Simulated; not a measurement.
# From PBEsol to G0W0: Ge2H (hydrogen-terminated (111) film, 4 layers), part 2 of 2

Wanted: the gap of Ge2H (hydrogen-terminated (111) film, 4 layers) with a many-body correction, and the time that it takes.

PBEsol, then G0W0 on it, plane waves, PAW. Known limits of the many-body steps: finite bands, screening cutoff and k mesh; no spin-orbit coupling in G0W0.

So far. Step 3 (Bands along the symmetry lines): Over mesh and path the gap is 0.711 eV, direct, at k = Γ. The program's warnings for this run: xc potential rough in thin density.

### 4. One-shot GW

G0W0 replaces the xc potential by a self-energy built once from the orbitals of the start. Levels are corrected in the window of bands that the input names, at points of the mesh.

This step: G0W0 on PBEsol, plane waves, PAW; PAW set soft_1.

Contents of input.yaml:

```yaml
crystal:
  lattice:
    - [4.000810168, 0.0, 0.0]
    - [-2.000405084, 3.4648032412, 0.0]
    - [0.0, 0.0, 37.4]
  atoms:
    - { symbol: Ge, position: [0.3333333333, 0.6666666667, 0.4465588869] }
    - { symbol: Ge, position: [0.0, 0.0, 0.4674390571] }
    - { symbol: Ge, position: [0.0, 0.0, 0.5325609429] }
    - { symbol: Ge, position: [0.6666666667, 0.3333333333, 0.5534411131] }
    - { symbol: H, position: [0.3333333333, 0.6666666667, 0.405070777] }
    - { symbol: H, position: [0.6666666667, 0.3333333333, 0.594929223] }
  periodic: [true, true, false]
kpoints:
  mp_grid: { grid: [6, 6, 1] }
hamiltonian:
  xc: pbesol
  pseudopotentials: { kind: paw, paw: { folder: soft_1 }, xc_functional: pbe }
scf:
  occupations: { method: fixed }
  convergence: { dr2_threshold: 1.0e-10 }
gw:
  n_empty_bands: 764
  ecut_chi: 75.0
  qp_bands: [v2, c2]
  qp_kpoints: band_edges
  screening: { model: contour_deformation }
```

Run with:

```bash
dft run input.yaml --threads 3 --pin off --max-ram 92160MiB --backend cuda --events-out ev --progress --plain --runs-dir out --devices 1 --max-vram 13GiB
```

Numbers of over 12 decimals in the logs are rounded to 6 here.

The program printed:

```text
GPUs: using 1 of 1 available (devices: 1).
[...]
GPU FFT provider: cuFFT
GPU libraries: cuBLAS 13.8.2, cuFFT 12.4.0, cuSOLVER 12.3.4
Crystal: 6 atoms, lattice volume = 518.440 Å³
Basis set: ecut = 420 eV, 10229 PW (Γ)
Bands: 35, of which v1, the nominal top of the filled ones, is band 29 counted from 1 (28 counted from 0)
Symmetry: 12 space group operations
[...]
k-points: 7 of 36
[...]
GPU buffer pool allocated for 182250 grid points (all kernels)
[...]
SCF iter   1: F=—  HF=-17045.284914 eV  |F-HF|=—  |Δ(HF+E_count)|=         —  Δρ=2.21e-2  dr2=2.15e0  ethr=3.10e-3  ⟨swp⟩=6.1  Hψ=936  notcnv=0  defer=28
[...]
SCF iter  10: F=-17044.704455 eV  HF=-17044.704455 eV  |F-HF|=2.18e-11  |Δ(HF+E_count)|=   1.96e-9  Δρ=9.30e-8  dr2=4.44e-11  ethr=1.00e-12  ⟨swp⟩=16.6  Hψ=1613  notcnv=0
SCF 1 converged in 10 iterations: F = -17044.704455 eV  dr2 = 4.44e-11
[...]
the band table was solved once the SCF had ended and its energy, with any forces and stress, was formed, with the checks that follow a solve (1261 applications of the Hamiltonian). They found nothing against the state; the energy, forces and stress were not computed again (output.eigenvalues in the input reference)
[...]
G₀W₀ screening: q 1/7
[... further progress lines ...]
SCF converged after 10 iterations
Free energy (F): -17044.704455 eV
[...]
Internal energy: -17044.704455 eV  (E = F + TS)
E sigma→0 (E₀):  -17044.704455 eV
Fermi energy:    -4.542166 eV
[...]
--- Band table (eV; the first three rows and the last of 7) ---
  k-point 0: bands = [... 25 lower, -5.2811, -5.2811, -4.5422, -4.5422, -3.8312, -3.4838, -1.3398 (-1.3398°), -1.0521, ... 2 higher]
  k-point 1: bands = [... 25 lower, -6.6206, -6.1344, -5.8573, -5.0222, -2.4686, -2.4608, -1.2974 (-1.2974°), -0.7203 (-0.7203°), ... 2 higher]
  k-point 2: bands = [... 25 lower, -7.8786, -6.6174, -6.4705, -5.7406, -3.0475, -2.8085, -1.5373, -0.4944 (-0.4944°), ... 2 higher]
  k-point 6: bands = [... 25 lower, -8.6478, -7.6998, -7.6998, -6.7998, -1.4793, -1.4054, -1.4054, 1.0308, ... 2 higher]
  ° read free of the cell's end (the report's vacuum.weakly_bound_levels)
--- G₀W₀: contour deformation, 7 samples at zero and on the imaginary axis and 2 off it, 36 q-points, 764 empty bands' worth ---
  eigenvalues of the whole cell's RPA ε∞ on this k-mesh (on a slab, of 1 + 4πα/V) = 1.1773, 6.6979, 6.6979; static W/v taken at q = 0 is 0.364942
  bands read: the sum over 793 bands ends inside a degenerate multiplet in 1 slot, whose members it reads at an even weight; the widest, k=0: bands 793 to 794 (counted from 1) at 1/2 each
  gw.qp_kpoints: band_edges: 4 of 7 stored k-points solved, in 1 pass; an edge of the gap read off the rows below is read off those points alone
    valence top: of the k-points left out ik 4 came nearest to being solved in a further pass, in band 29 (counted from 1, as in the quasiparticle table): it holds the edge there only if its correction is more favourable than any solved in that band by at least 1.490 eV; those differ by 0.072 eV
    conduction bottom: of the k-points left out ik 5 came nearest to being solved in a further pass, in band 30 (counted from 1, as in the quasiparticle table): it holds the edge there only if its correction is more favourable than any solved in that band by at least 1.713 eV; those differ by 0.193 eV
  `?` marks the rows in doubt; gw_qp.tsv's column doubts and the gw_qp event give each row's grounds
    ik  band        ε_KS         Σx   Σc(E_QP)       V_xc       Z   E_QP_lin       E_QP  E_QP is
     0    28     -4.5422   -15.3405     0.7640   -14.2452  0.7160    -4.8805    -4.8736  root
     0    29     -4.5422   -15.3405     0.7640   -14.2452  0.7160    -4.8805    -4.8736  root
     0    30     -3.8312   -10.1990    -3.2792   -13.9511  0.7223    -3.3417    -3.3584  root
     0    31     -3.4838   -10.9075    -3.3862   -14.8837  0.7213    -2.8645    -2.8939  root
     1    28     -5.8573   -15.0745     1.2579   -13.4312  0.6979    -6.2577    -6.2427  root ?
     1    29     -5.0222   -15.1790     0.9133   -13.9144  0.7123    -5.3812    -5.3734  root
     1    30     -2.4686    -8.5083    -3.5836   -12.4573  0.7170    -2.0944    -2.1032  root
     1    31     -2.4608    -9.2841    -3.6432   -13.4137  0.7171    -1.9569    -1.9743  root
     2    28     -6.4705   -15.2572     1.7619   -12.9680  0.6983    -7.0192    -6.9978  root
     2    29     -5.7406   -15.1313     1.2296   -13.5129  0.7057    -6.1397    -6.1295  root
     2    30     -3.0475    -7.6814    -3.4752   -11.4466  0.7231    -2.7524    -2.7576  root
     2    31     -2.8085    -8.6893    -3.5666   -12.6806  0.7197    -2.3711    -2.3839  root
     3    28     -6.7357   -15.1359     1.8168   -12.7983  0.6959    -7.2775    -7.2565  root
     3    29     -6.0255   -15.1410     1.3611   -13.3769  0.7029    -6.4398    -6.4285  root
     3    30     -3.1638    -7.6666    -3.5146   -11.4611  0.7225    -2.8792    -2.8838  root
     3    31     -2.9949    -8.8446    -3.5078   -12.7727  0.7205    -2.5622    -2.5747  root
```

The job ended after 61 s (1 × NVIDIA H100 80GB HBM3 (shared by 6 runs) with 3 threads of AMD EPYC 7R13 (Zen 3), shared host; peak memory 3 GiB; 85 s of CPU time).

This step gave:

- bands summed: 793
- plane waves in the screening matrix: 755
- q-points in the mesh: 36
- G0W0 gap over the corrected points: 1.515 eV
- k of the valence top: 0, 0, 0
- k of the conduction bottom: 0, 0, 0
- starting gap on the mesh: 0.7109 eV
- Z at the valence top: 0.7160
- Z at the conduction bottom: 0.7223
- least direct G0W0 gap over the corrected points: 1.515 eV

Over 4 of 7 irreducible mesh points the G0W0 gap is 1.515 eV, direct, at k = Γ. The PBEsol gap of this run on the mesh is 0.711 eV. The two states that bound the G0W0 gap lie that far apart at the start, so the correction of the gap is 1.515 − 0.711 = +0.804 eV. The program marks 1 of the 16 corrected levels as in doubt (Σc rises), neither edge state among them.

Labels follow the order of the start: v1 is the top filled band, c1 the lowest empty one; levels that stay degenerate share a row, the window can cut a multiplet, doubted levels are not marked in this list, bands outside the window were not corrected, and the list may be a part of the corrected levels. Levels before and after the correction, in eV, zero at the valence-band top of each column:

|  | conduction bottom | valence top |
| --- | --- | --- |
| Kohn-Sham | 0.71 | 0.00 |
| G0W0 | 1.52 | 0.00 |

|  | level | occupation | energy (eV) |
| --- | --- | --- | --- |
| Kohn-Sham | Γ v2-v1 | 2 | 0.000 |
| Kohn-Sham | Γ c1 | 0 | 0.711 |
| Kohn-Sham | Γ c2 | 0 | 1.058 |
| G0W0 | Γ v2-v1 | 2 | 0.000 |
| G0W0 | Γ c1 | 0 | 1.515 |
| G0W0 | Γ c2 | 0 | 1.980 |

The parts of the quasiparticle energy for the two states that bound the G0W0 gap, in eV on the run's own scale (QP = start + Σx + Σc − Vxc, with Σc at the quasiparticle energy):

| edge | k | band | start | Σx | Σc | Vxc | Z | QP |
| --- | --- | --- | --- | --- | --- | --- | --- | --- |
| valence top | Γ | 28 | −4.542 | −15.341 | 0.764 | −14.245 | 0.716 | −4.874 |
| conduction bottom | Γ | 30 | −3.831 | −10.199 | −3.279 | −13.951 | 0.722 | −3.358 |

### 5. Spin-orbit coupling in PBEsol

This run has two-component orbitals with spin-orbit coupling.

This step: DFT, PBEsol with spin-orbit coupling, plane waves, PAW; PAW set soft_1.

input.yaml, as its differences from that of step 4:

```diff
@@ -15,13 +15,17 @@
   mp_grid: { grid: [6, 6, 1] }
+  band_path:
+    path: [[0.0, 0.0, 0.0], [0.5, 0.0, 0.0], [0.3333333333, 0.3333333333, 0.0]]
+    npoints: 1
 hamiltonian:
   xc: pbesol
-  pseudopotentials: { kind: paw, paw: { folder: soft_1 }, xc_functional: pbe }
+  pseudopotentials: { kind: paw_fr, paw: { folder: soft_1 }, xc_functional: pbe }
 scf:
-  occupations: { method: fixed }
-  convergence: { dr2_threshold: 1.0e-10 }
-gw:
-  n_empty_bands: 764
-  ecut_chi: 75.0
-  qp_bands: [v2, c2]
-  qp_kpoints: band_edges
-  screening: { model: contour_deformation }
+  occupations: { method: fermi_dirac, width: 0.02 }
+  n_extra_bands: 12
+magnetization:
+  noncollinear: true
+  spin_orbit: true
+output:
+  eigenvalues: true
+  forces: true
+  stress: true
```

The program printed:

```text
[...]
GPUs: using 1 of 1 available (devices: 1).
[...]
non-collinear run that drives no moment, with spin-orbit: no starting moment large enough to seed its density (crystal.atoms[].spin), no starting occupations that ask for one, no magnetisation constraint and no magnetic field, so the semilocal B_xc is pinned to zero
[...]
GPU FFT provider: cuFFT
GPU libraries: cuBLAS 13.8.2, cuFFT 12.4.0, cuSOLVER 12.3.4
Crystal: 6 atoms, lattice volume = 518.440 Å³
Basis set: ecut = 420 eV, 10229 PW (Γ), exchange–correlation on 54×54×500 points (8 copies of the dense FFT grid, shifted against one another)
Bands: 70, of which v1, the nominal top of the filled ones, is band 58 counted from 1 (57 counted from 0)
Symmetry: 12 space group operations + 12 with time reversal
[...]
k-points: 7 of 36
Projection manifold: j_resolved (fully-relativistic pseudo-atomic orbitals)
[...]
GPU buffer pool allocated for 182250 grid points (all kernels)
[...]
SCF iter   1: F=—  HF=-17045.664415 eV  |F-HF|=—  |Δ(HF+E_count)|=         —  Δρ=2.22e-2  dr2=2.15e0  dr2_m=0.00e0 (ungated)  ethr=3.10e-3  |M|=0.00e0 ∫|m|=0.00e0 μB  |m|>n=0.0e0 m-floor=0.0e0 τ_xc=0.0e0  β_m=0.30  ⟨swp⟩=10.7  Hψ=1386  notcnv=0
[...]
spin=Noncollinear: Resta preconditioning applied to the charge; magnetization (m_x, m_y, m_z) channels mix plain (no charge-response kernel on spin).
[...]
site 0: m = (+0.0000, +0.0000, +0.0000) μB, |m| = 0.0000 μB  (R = 0.64 Å)
  site 1: m = (+0.0000, +0.0000, +0.0000) μB, |m| = 0.0000 μB  (R = 1.00 Å)
  site 2: m = (+0.0000, +0.0000, +0.0000) μB, |m| = 0.0000 μB  (R = 1.00 Å)
  site 3: m = (+0.0000, +0.0000, +0.0000) μB, |m| = 0.0000 μB  (R = 0.64 Å)
  site 4: m = (+0.0000, +0.0000, +0.0000) μB, |m| = 0.0000 μB  (R = 0.64 Å)
  site 5: m = (+0.0000, +0.0000, +0.0000) μB, |m| = 0.0000 μB  (R = 0.64 Å)
Free energy (F): -17045.080944 eV
[...]
Internal energy: -17045.080944 eV  (E = F + TS)
E sigma→0 (E₀):  -17045.080944 eV
Fermi energy:    -4.137365 eV
[...]
--- Forces (eV/Å), atoms counted from 1 ---
  atom   1  Ge     0.00000000    -0.00000000     0.00060360
  atom   2  Ge    -0.00000000     0.00000000     0.00842061
  atom   3  Ge     0.00000000    -0.00000000    -0.00842061
  atom   4  Ge     0.00000000     0.00000000    -0.00060360
  atom   5  H     -0.00000000     0.00000000    -0.00115844
  atom   6  H     -0.00000000    -0.00000000     0.00115844
  max |Σ_I F_I| component: 1.73e-18 eV/Å
--- 2D stress c σ (N/m, compression-positive) ---
        0.178846       0.000000       0.000000
        0.000000       0.178846       0.000000
        0.000000       0.000000       0.000000
  P = ½ c Tr σ = 0.1788 N/m
--- Band table (eV; the first three rows and the last of 7) ---
  k-point 0: bands = [... 54 lower, -4.6359, -4.6359, -4.4448, -4.4448, -3.8299, -3.8299, -3.4823, -3.4823, ... 8 higher]
  k-point 1: bands = [... 54 lower, -5.8550, -5.8550, -5.0191, -5.0191, -2.4687, -2.4687, -2.4611, -2.4611, ... 8 higher]
  k-point 2: bands = [... 54 lower, -6.4761, -6.4761, -5.7354, -5.7354, -3.0462, -3.0462, -2.8077, -2.8077, ... 8 higher]
  k-point 6: bands = [... 54 lower, -7.6938, -7.6938, -6.7993, -6.7993, -1.4829, -1.4829, -1.4044, -1.4044, ... 8 higher]
  ° read free of the cell's end (the report's vacuum.weakly_bound_levels)
[key lines of the parts left out:]
SCF converged after 9 iterations
Magnetization: |M| = 0.0000 μB,  M = (+0.0000, +0.0000, +0.0000) μB
```

The job ended after 12 s (1 × NVIDIA H100 80GB HBM3 (shared by 6 runs) with 3 threads; peak memory 1.1 GiB).

Numbers from this step:

```yaml
gap: 0.6148 eV
valence_top_at: Γ
conduction_bottom_at: Γ
least_direct_gap: 0.6148 eV
cell_height: 37.40 Å
thickness_between_outer_atoms: 7.101 Å
ionisation_potential_top_face: 4.445 eV
electron_affinity_top_face: 3.830 eV
```

Over mesh and listed points the gap is 0.615 eV, direct, at k = Γ. PBEsol+SOC against PBEsol: 0.615 − 0.711 = −0.096 eV, with the same mesh, set of files (read in its fully relativistic form for the spin-orbit run) and cutoff, and both edges at the same k points. The spin-orbit run sees mesh and listed points alone, so its gap is an upper bound: the coupling can move an edge off these points, and the change over the zone, its sign included where it is small, is not known.

### 6. The runs together

Each gap is the least one over the points named; times are wall times on shared hosts, not benchmarks. A G0W0 time includes the run's own self-consistent start. Runs with listed points see these and the mesh alone, so an edge that moves elsewhere is missed. Rows marked * are further runs, not shown as steps, whose inputs differ from the G0W0 step on the same start in the columns given; solver thresholds can differ too.

| level | mesh | files, cutoff | bands summed, screening | points | gap (eV) | valence top | conduction bottom | least direct gap (eV) | time |
| --- | --- | --- | --- | --- | --- | --- | --- | --- | --- |
| PBEsol | 6×6×1 | soft_1 PAW, 420 eV | - | mesh and path | 0.711 | Γ | Γ | 0.711 | 18 s |
| PBEsol+SOC | 6×6×1 | soft_1 PAW, 420 eV | - | mesh and listed points | 0.615 | Γ | Γ | 0.615 | 12 s |
| G0W0@PBEsol* | 6×6×1 | soft_1 PAW, 420 eV | 338, 41 eV | 4 of 7 irreducible mesh points | 1.404 | Γ | Γ | 1.404 | 25 s |
| G0W0@PBEsol | 6×6×1 | soft_1 PAW, 420 eV | 793, 75 eV | 4 of 7 irreducible mesh points | 1.515 | Γ | Γ | 1.515 | 61 s |

### 7. Outcome

| Quantity | Value |
| --- | --- |
| PBEsol gap over mesh and path | 0.711 eV, direct, at k = Γ |
| G0W0@PBEsol gap over 4 of 7 irreducible mesh points | 1.515 eV, direct, at k = Γ |
| PBEsol+SOC gap over mesh and listed points | 0.615 eV |
| GW settings | 6×6×1 mesh, 764 empty bands, screening to 75 eV, PAW set soft_1 files |
| known limits | finite bands, screening cutoff and k mesh; no spin-orbit coupling in G0W0 |

What this shows: Over 4 of 7 irreducible mesh points the G0W0 gap is 1.515 eV, direct, at k = Γ. The PBEsol gap of this run on the mesh is 0.711 eV. The two states that bound the G0W0 gap lie that far apart at the start, so the correction of the gap is 1.515 − 0.711 = +0.804 eV. The valence state moves by −4.874 − (−4.542) = −0.332 eV and the conduction state by −3.358 − (−3.831) = +0.473 eV, on the run's own scale; with 338 bands the edge states move by −0.002 and +0.691 eV, so the split between the edges depends on the bands and cutoff. Both edges that PBEsol shows over mesh and path lie at k points where levels were corrected. Levels at other points were not corrected, so a lower G0W0 gap elsewhere in the zone is not ruled out. From 338 bands and 41 eV to 793 bands and 75 eV the gap moves by 1.515 − 1.404 = +0.111 eV; bands and screening cutoff rise together, so their parts are not told apart. Two runs can't test a law of convergence, so the limit is not known. PBEsol+SOC against PBEsol: 0.615 − 0.711 = −0.096 eV, with the same mesh, set of files (read in its fully relativistic form for the spin-orbit run) and cutoff, and both edges at the same k points. The spin-orbit run sees mesh and listed points alone, so its gap is an upper bound: the coupling can move an edge off these points, and the change over the zone, its sign included where it is small, is not known. What spin-orbit coupling does to the G0W0 levels was not computed, so no sum with the G0W0 gap is formed. For the G0W0 step: the program marks 1 of the 16 corrected levels as in doubt (Σc rises), neither edge state among them. The G0W0 runs are scalar-relativistic. No pair of G0W0 runs that differ in the mesh alone is shown (6×6×1 is a supercell whose nearest images lie 24 Å apart), so the error from the mesh is not known here. G0W0 is shown with one set of atomic data (soft_1 PAW), so the error from the files is not known here.

[Paths, hosts, dates, memory and timing lines, banners, echoed tables and standing remarks are left out of the program output.]

[Logs are printed without paths, hosts, clocks, repeated set-up lines and the standing remarks that a program may print on its own settings, such as how far it seeks lower states.]

[Runs of the session that timed out or met a known fault of the program may be left out.]

[Cells called generated may have been cut or substituted from an entry of the Crystallography Open Database or the Materials Project.]

[Hosts, paths, dates, database ids (printed as entryN), source tags and the programs' standing remarks are cut or masked in the printed files.]
